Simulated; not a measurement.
# What other settings do to the phonons of Nb2NF2 monolayer, part 2 of 2

Wanted: the effect of changed and faulty phonon settings on Nb2NF2 monolayer.

DFT PBE, scalar-relativistic, plane waves, PAW; PAW set soft_1.

So far, highest frequency on the path or at a solved wavevector (cm⁻¹): step 3 (response at finite wavevector) 642.

## Step 5: Test: response accuracy low

The change under test: response accuracy low. The key sets when the response loops end. Against the base run the input also has a 2×2×1 q mesh.

The input, input.yaml:

```yaml
crystal:
  lattice:
    - [3.2736513786, 0.0, 0.0]
    - [-1.6368256893, 2.835065257, 0.0]
    - [0.0, 0.0, 33.2]
  atoms:
    - { symbol: "N", position: [0.0, 0.0, 0.3012048193] }
    - { symbol: Nb, position: [0.3333333333, 0.6666666667, 0.3318222846] }
    - { symbol: Nb, position: [0.6666666667, 0.3333333333, 0.270587354] }
    - { symbol: F, position: [0.6666666667, 0.3333333333, 0.3715011905] }
    - { symbol: F, position: [0.3333333333, 0.6666666667, 0.230908448] }
  periodic: [true, true, false]
kpoints:
  mp_grid: { grid: [12, 12, 1] }
hamiltonian:
  xc: pbe
  pseudopotentials: { kind: paw, paw: { folder: soft_1 } }
scf:
  occupations: { method: methfessel_paxton, width: 0.2 }
output:
  eigenvalues: true
phonons:
  method: dfpt
  qmesh: [2, 2, 1]
  temperatures: { t_max: 1000, t_step: 50 }
  qpath:
    path:
      - [0.0, 0.0, 0.0]
      - [0.5, 0.0, 0.0]
      - [0.33333333, 0.33333333, 0.0]
      - [0.0, 0.0, 0.0]
    npoints: 10
  response_accuracy: low
```

Launch:

```console
dft run input.yaml --threads 4 --pin off --max-ram 16384MiB --backend cpu --events-out ev --progress --plain --runs-dir out
```

Numbers of over 12 decimals in the logs are rounded to 6 here.

The log of the run:

```text
Warning: crystal.symmetry: narrowed to the stabiliser of the run's FFT grids — unitary ops 12 → 6. A phonons.method: dfpt run fills in the rows of the dynamical matrix that it does not solve by its symmetry operations, which is exact only for operations that map its FFT grids onto themselves: filled in by any other, the frequencies could depend on the order in which like atoms are typed, or, by more than the grids' own error, on where the crystal sits among the grids' points. Excluded: 6 operations. The run can therefore solve more perturbations, solve them on more k-points, or both, and cost more. [rest of the remark cut]
Engine: dft, aarch64-unknown-linux-gnu
Pseudopotentials: kind: paw
Pseudopotential: N, paw, valence charge 5, recommended cutoff 420 eV (normal), soft_1/N.paw
Pseudopotential: Nb, paw, valence charge 13, recommended cutoff 420 eV (normal), soft_1/Nb.paw
Pseudopotential: F, paw, valence charge 7, recommended cutoff 420 eV (normal), soft_1/F.paw
Functional definition: PBE
  parameter kappa = 0.804
  parameter beta = 0.066725
  exchange = pbe_x(kappa = kappa, mu = beta*pi^2/3)
  correlation = pbe_c(beta = beta)
Crystal: 5 atoms, lattice volume = 308.130 Å³
Basis set: ecut = 420 eV, 6135 PW (Γ), exchange–correlation on 48×48×450 points (8 copies of the dense FFT grid, shifted against one another)
Bands: 28, of which v1, the nominal top of the filled ones, is band 23 counted from 1 (22 counted from 0)
Symmetry: 12 space group operations
k-points: 19 of 144 (irreducible under 6 space group operations, time reversal used)
Non-local potential: N, projectors of the file, l = 0: 2, l = 1: 2, l = 2: 1
Non-local potential: Nb, projectors of the file, l = 0: 3, l = 1: 2, l = 2: 2, l = 3: 1
Non-local potential: F, projectors of the file, l = 0: 2, l = 1: 2, l = 2: 1
PAW form: soft (Blöchl's): semilocal exchange-correlation on the pseudo side does not see the compensation charge
PAW one-centre angular grid: N, 110 points (default); XC on 64 Gauss nodes
PAW one-centre angular grid: Nb, 590 points (default); XC on 64 Gauss nodes
PAW one-centre angular grid: F, 110 points (default); XC on 64 Gauss nodes
Initial density: superposition of atomic densities (neutral atoms: chi_scale 0, normalization atom)
Initial wavefunctions: pseudopotential atomic-orbital guess
Functional: x = pbe(κ = 0.804, μ = 0.219515), c = pbe(β = 0.066725)
SCF iter   1: F=—  HF=-11114.412355 eV  |F-HF|=—  |Δ(HF+E_count)|=         —  Δρ=7.24e-2  dr2=2.17e1  ethr=3.10e-3  ⟨swp⟩=11.1  Hψ=3685  notcnv=0
preconditioner: auto → LDOS  [metal: Δε(μ)=0.034 eV  Ē_g=10.354 eV  σ=0.200 eV  W_gap=0.14  n_scr=20 (ndim 8)  ℏωp=10.6 eV  f_vac=0.773  D(μ)=3.27/eV (n_scr^D=14)  β→1.0]
SCF iter   2: F=—  HF=-11110.048452 eV  |F-HF|=—  |Δ(HF+E_count)|=    4.36e0  S|Δr|=    0.00e0  Δρ=4.91e-2  dr2=5.30e0  ethr=3.10e-3  ⟨swp⟩=5.4  Hψ=1911  notcnv=0  defer=11
SCF iter   3: F=—  HF=-11108.881897 eV  |F-HF|=—  |Δ(HF+E_count)|=    1.17e0  S|Δr|=    0.00e0  Δρ=2.23e-2  dr2=9.91e-1  ethr=3.10e-3  ⟨swp⟩=4.7  Hψ=1869  notcnv=0  defer=10
SCF iter   4: F=—  HF=-11108.596815 eV  |F-HF|=—  |Δ(HF+E_count)|=   2.85e-1  S|Δr|=    0.00e0  Δρ=3.76e-3  dr2=3.09e-2  ethr=2.20e-3  ⟨swp⟩=3.0  Hψ=1164  notcnv=0  defer=9
SCF iter   5: F=—  HF=-11108.597952 eV  |F-HF|=—  |Δ(HF+E_count)|=   1.14e-3  S|Δr|=    0.00e0  Δρ=7.55e-4  dr2=1.50e-3  ethr=6.86e-5  ⟨swp⟩=3.2  Hψ=1178  notcnv=0  defer=9
SCF iter   6: F=—  HF=-11108.597564 eV  |F-HF|=—  |Δ(HF+E_count)|=   3.88e-4  S|Δr|=    0.00e0  Δρ=2.56e-4  dr2=9.36e-5  ethr=3.34e-6  ⟨swp⟩=4.0  Hψ=1296  notcnv=0  defer=9
SCF iter   7: F=—  HF=-11108.597597 eV  |F-HF|=—  |Δ(HF+E_count)|=   3.33e-5  S|Δr|=    0.00e0  Δρ=4.58e-5  dr2=4.32e-6  ethr=2.08e-7  ⟨swp⟩=3.7  Hψ=1270  notcnv=0  defer=9
SCF iter   8: F=—  HF=-11108.597426 eV  |F-HF|=—  |Δ(HF+E_count)|=   1.72e-4  S|Δr|=    0.00e0  Δρ=1.34e-5  dr2=4.51e-7  ethr=9.60e-9  ⟨swp⟩=3.8  Hψ=1306  notcnv=0  defer=9
SCF iter   9: F=—  HF=-11108.597426 eV  |F-HF|=—  |Δ(HF+E_count)|=   2.55e-7  S|Δr|=    0.00e0  Δρ=1.95e-6  dr2=6.77e-9  ethr=1.00e-9  ⟨swp⟩=3.3  Hψ=1146  notcnv=0  defer=9
SCF iter  10: F=—  HF=-11108.597426 eV  |F-HF|=—  |Δ(HF+E_count)|=   1.10e-7  S|Δr|=    0.00e0  Δρ=5.31e-7  dr2=6.65e-10  ethr=1.50e-11  ⟨swp⟩=3.9  Hψ=1388  notcnv=0  defer=9
SCF iter  11: F=—  HF=-11108.597426 eV  |F-HF|=—  |Δ(HF+E_count)|=   1.65e-8  S|Δr|=    0.00e0  Δρ=1.27e-7  dr2=3.37e-11  ethr=1.48e-12  ⟨swp⟩=3.6  Hψ=1281  notcnv=0  defer=9
SCF iter  12: F=-11108.597426 eV  HF=-11108.597426 eV  |F-HF|=7.09e-11  |Δ(HF+E_count)|=  5.26e-10  S|Δr|=    0.00e0  Δρ=2.50e-8  dr2=1.19e-12  ethr=1.00e-12  ⟨swp⟩=19.2  Hψ=4711  notcnv=0
SCF 1 converged in 12 iterations: F = -11108.597426 eV  dr2 = 1.19e-12
[...]
phonons: the bands overlap, so this run is a metal and interpolates without the dipole-dipole term. If the crystal is really an insulator or semiconductor, its LO-TO splitting is missing
NSCF: frozen V_eff on 19 k-points
NSCF: frozen V_eff on 43 k-points
DFPT response loops at q = (0, 0, 0) (fractional): preconditioner auto → none (partly filled bands, converged f_vac=0.785); β = 0.50; Broyden in place of MSR1
NSCF: frozen V_eff on 86 k-points
DFPT response loops at q = (0, -0.5, 0) (fractional): mixed as the last ones told, above
```

Elapsed: 4 min, on 4 threads of Arm Neoverse V2, shared host; peak memory 1.5 GiB.

The run was cut off at the time limit after its SCF cycle had converged; no result of it is taken.

The program's message: “Warning: r”

## Step 6: Test: Gaussian smearing 0.3 eV

The change under test: Gaussian smearing 0.3 eV. Smearing changes how the states near the Fermi level or the gap screen a displacement. Against the base run the input also has a 2×2×1 q mesh.

input.yaml: that of step 5 with these lines changed.

```diff
@@ -18,3 +18,3 @@
 scf:
-  occupations: { method: methfessel_paxton, width: 0.2 }
+  occupations: { method: gaussian, width: 0.3 }
 output:
@@ -32,2 +32 @@
     npoints: 10
-  response_accuracy: low
```

The log of the run:

```text
Warning: crystal.symmetry: narrowed to the stabiliser of the run's FFT grids — unitary ops 12 → 6. A phonons.method: dfpt run fills in the rows of the dynamical matrix that it does not solve by its symmetry operations, which is exact only for operations that map its FFT grids onto themselves: filled in by any other, the frequencies could depend on the order in which like atoms are typed, or, by more than the grids' own error, on where the crystal sits among the grids' points. Excluded: 6 operations. The run can therefore solve more perturbations, solve them on more k-points, or both, and cost more. [rest of the remark cut]
Engine: dft, aarch64-unknown-linux-gnu
Pseudopotentials: kind: paw
Pseudopotential: N, paw, valence charge 5, recommended cutoff 420 eV (normal), soft_1/N.paw
Pseudopotential: Nb, paw, valence charge 13, recommended cutoff 420 eV (normal), soft_1/Nb.paw
Pseudopotential: F, paw, valence charge 7, recommended cutoff 420 eV (normal), soft_1/F.paw
Functional definition: PBE
  parameter kappa = 0.804
  parameter beta = 0.066725
  exchange = pbe_x(kappa = kappa, mu = beta*pi^2/3)
  correlation = pbe_c(beta = beta)
Crystal: 5 atoms, lattice volume = 308.130 Å³
Basis set: ecut = 420 eV, 6135 PW (Γ), exchange–correlation on 48×48×450 points (8 copies of the dense FFT grid, shifted against one another)
Bands: 28, of which v1, the nominal top of the filled ones, is band 23 counted from 1 (22 counted from 0)
Symmetry: 12 space group operations
k-points: 19 of 144 (irreducible under 6 space group operations, time reversal used)
Non-local potential: N, projectors of the file, l = 0: 2, l = 1: 2, l = 2: 1
Non-local potential: Nb, projectors of the file, l = 0: 3, l = 1: 2, l = 2: 2, l = 3: 1
Non-local potential: F, projectors of the file, l = 0: 2, l = 1: 2, l = 2: 1
PAW form: soft (Blöchl's): semilocal exchange-correlation on the pseudo side does not see the compensation charge
PAW one-centre angular grid: N, 110 points (default); XC on 64 Gauss nodes
PAW one-centre angular grid: Nb, 590 points (default); XC on 64 Gauss nodes
PAW one-centre angular grid: F, 110 points (default); XC on 64 Gauss nodes
Initial density: superposition of atomic densities (neutral atoms: chi_scale 0, normalization atom)
Initial wavefunctions: pseudopotential atomic-orbital guess
Functional: x = pbe(κ = 0.804, μ = 0.219515), c = pbe(β = 0.066725)
SCF iter   1: F=—  HF=-11114.476888 eV  |F-HF|=—  |Δ(HF+E_count)|=         —  Δρ=7.24e-2  dr2=2.16e1  ethr=3.10e-3  ⟨swp⟩=10.7  Hψ=3658  notcnv=0
preconditioner: auto → LDOS  [metal: Δε(μ)=0.022 eV  Ē_g=10.367 eV  σ=0.300 eV  W_gap=0.04  n_scr=20 (ndim 8)  ℏωp=10.6 eV  f_vac=0.773  D(μ)=2.67/eV (n_scr^D=12)  β→1.0]
SCF iter   2: F=—  HF=-11110.308340 eV  |F-HF|=—  |Δ(HF+E_count)|=    4.17e0  Δρ=5.37e-2  dr2=6.19e0  ethr=3.10e-3  ⟨swp⟩=9.9  Hψ=6099  notcnv=0
automatic band count: the SCF goes on with 33 bands, as 28 were too few: they end inside the smearing window of the response
SCF iter   3: F=—  HF=-11108.858428 eV  |F-HF|=—  |Δ(HF+E_count)|=    1.45e0  Δρ=1.88e-2  dr2=7.29e-1  ethr=3.10e-3  ⟨swp⟩=4.2  Hψ=1968  notcnv=0  defer=50
SCF iter   4: F=—  HF=-11108.645268 eV  |F-HF|=—  |Δ(HF+E_count)|=   2.13e-1  Δρ=3.23e-3  dr2=2.62e-2  ethr=1.62e-3  ⟨swp⟩=3.4  Hψ=1426  notcnv=0  defer=58
SCF iter   5: F=—  HF=-11108.645150 eV  |F-HF|=—  |Δ(HF+E_count)|=   1.17e-4  Δρ=5.32e-4  dr2=5.76e-4  ethr=5.82e-5  ⟨swp⟩=3.3  Hψ=1259  notcnv=0  defer=58
SCF iter   6: F=—  HF=-11108.645230 eV  |F-HF|=—  |Δ(HF+E_count)|=   7.98e-5  Δρ=1.76e-4  dr2=4.72e-5  ethr=1.28e-6  ⟨swp⟩=3.4  Hψ=1232  notcnv=0  defer=58
SCF iter   7: F=—  HF=-11108.645265 eV  |F-HF|=—  |Δ(HF+E_count)|=   3.46e-5  Δρ=4.50e-5  dr2=3.22e-6  ethr=1.05e-7  ⟨swp⟩=3.6  Hψ=1306  notcnv=0  defer=58
SCF iter   8: F=—  HF=-11108.645087 eV  |F-HF|=—  |Δ(HF+E_count)|=   1.77e-4  Δρ=8.72e-6  dr2=2.02e-7  ethr=7.16e-9  ⟨swp⟩=3.3  Hψ=1332  notcnv=0  defer=60
SCF iter   9: F=—  HF=-11108.645088 eV  |F-HF|=—  |Δ(HF+E_count)|=   3.46e-7  Δρ=1.67e-6  dr2=5.13e-9  ethr=4.49e-10  ⟨swp⟩=3.7  Hψ=1301  notcnv=0  defer=60
SCF iter  10: F=—  HF=-11108.645088 eV  |F-HF|=—  |Δ(HF+E_count)|=   8.74e-8  Δρ=3.25e-7  dr2=2.77e-10  ethr=1.14e-11  ⟨swp⟩=3.8  Hψ=1440  notcnv=0  defer=60
SCF iter  11: F=-11108.645088 eV  HF=-11108.645088 eV  |F-HF|=7.28e-11  |Δ(HF+E_count)|=   4.87e-9  Δρ=6.11e-8  dr2=8.43e-12  ethr=1.00e-12  ⟨swp⟩=25.9  Hψ=7030  notcnv=0
SCF 1 converged in 11 iterations: F = -11108.645088 eV  dr2 = 8.43e-12
[...]
phonons: the bands overlap, so this run is a metal and interpolates without the dipole-dipole term. If the crystal is really an insulator or semiconductor, its LO-TO splitting is missing
NSCF: frozen V_eff on 19 k-points
NSCF: frozen V_eff on 43 k-points
DFPT response loops at q = (0, 0, 0) (fractional): preconditioner auto → none (partly filled bands, converged f_vac=0.785); β = 0.50; Broyden in place of MSR1
NSCF: frozen V_eff on 86 k-points
DFPT response loops at q = (0, -0.5, 0) (fractional): mixed as the last ones told, above
```

It took 4 min on 4 threads; peak memory 1.6 GiB.

The run was cut off at the time limit after its SCF cycle had converged; no result of it is taken.

The program's message: “Warning: r”

## Step 7: What came out

```yaml
highest_optical_mode_at_the_zone_centre_no_lo_to_term_base: 626 cm⁻¹
lowest_optical_zone_centre_mode_base: 151 cm⁻¹
```

**Reading.** With three SCF iterations the run did not converge: too few SCF iterations. With response accuracy low the run was stopped at its time limit after 240 s, which says nothing on the setting. With Gaussian smearing 0.3 eV the run was stopped at its time limit after 240 s, which says nothing on the setting. The base run itself has imaginary modes: it ran to its end, but the structure is not a minimum. With no gap, or one that is small against the smearing, the frequencies hang on the k mesh and the smearing, most of all near Kohn anomalies. The phonon runs are without spin polarisation, although the cell has an odd electron count. In a sheet or slab the interpolated bending branch near Γ is rough, since the rotational sum rule isn't imposed. The starting cell was built on a prototype and not taken from a measurement. These are harmonic frequencies at zero temperature: anharmonic shifts, linewidths and thermal expansion are left out.

[Logs are printed without paths, hosts, clocks, repeated set-up lines and the standing remarks that a program may print on its own settings, such as how far it seeks lower states.]

[Hosts, paths, dates, database ids (printed as entryN), source tags and the programs' standing remarks are cut or masked in the printed files.]
